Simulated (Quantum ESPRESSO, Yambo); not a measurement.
Planning a run of Yambo 5.3.0 on MoSeS (2H monolayer (Janus)). The input:

```
optics
bss
bse
em1s
dipoles
rim_cut
rim_w
RandQpts= 3000000
RandGvec= 100 RL
CUTGeo= "slab z"
RandGvecW= 9 RL
Chimod= "HARTREE"
BSKmod= "SEX"
BSEmod= "resonant"
BSSmod= "d"
BSENGexx= 30 Ry
BSENGBlk= 5 Ry
% BSEQptR
 3 | 3 |
%
% BSEBands
 41 | 50 |
%
% BEnRange
 0 | 5 | eV
%
% BDmRange
 0.1 | 0.1 | eV
%
BEnSteps= 101
% BLongDir
 1 | 0 | 0 |
%
% BndsRnXs
 1 | 70 |
%
NGsBlkXs= 5 Ry
% LongDrXs
 1 | 1 | 0 |
%
% KfnQP_E
 0.86 | 1.0 | 1.0 |
%
WRbsWF
```

```sh
OMP_NUM_THREADS=4 mpirun -n 2 yambo -F bse5.in -J bse5,bse2_W -C bse5 > bse5.log
```

The stored states that it reads are on a 9×9×1 mesh. The cell holds 3 atoms: 1 Mo, 1 S and 1 Se. Its edges and angles: a = 3.252 Å, b = 3.252 Å, c = 16.000 Å, α = 90.0°, β = 90.0°, γ = 120.0°. It derives from  ([{'formula': 'MoS2', 'spacegroup': 194, 'source': 'prototype of the bulk crystal'}, {'formula': 'MoSe2', 'spacegroup': 194, 'source': 'prototype of the bulk crystal'}]). Vacuum lies along c.

Q: Estimate wall time and host memory on 2 MPI ranks of Arm Neoverse V2, shared host.

It took 2.1 min; on shared hardware allow 63 s to 4.2 min. Peak host memory was 1.2 GiB.

The kernel grows as the square of the matrix size, and full diagonalisation as its cube.

[Paths, hosts, dates, memory and timing lines, banners, echoed tables and standing remarks are left out of the program output.]

[Logs are printed without paths, hosts, clocks, repeated set-up lines and the standing remarks that a program may print on its own settings, such as how far it seeks lower states.]

[Runs of the session that timed out or met a known fault of the program may be left out.]

[Hosts, paths, dates, database ids (printed as entryN), source tags and the programs' standing remarks are cut or masked in the printed files.]

[This study's Quantum ESPRESSO runs used version 7.5.]
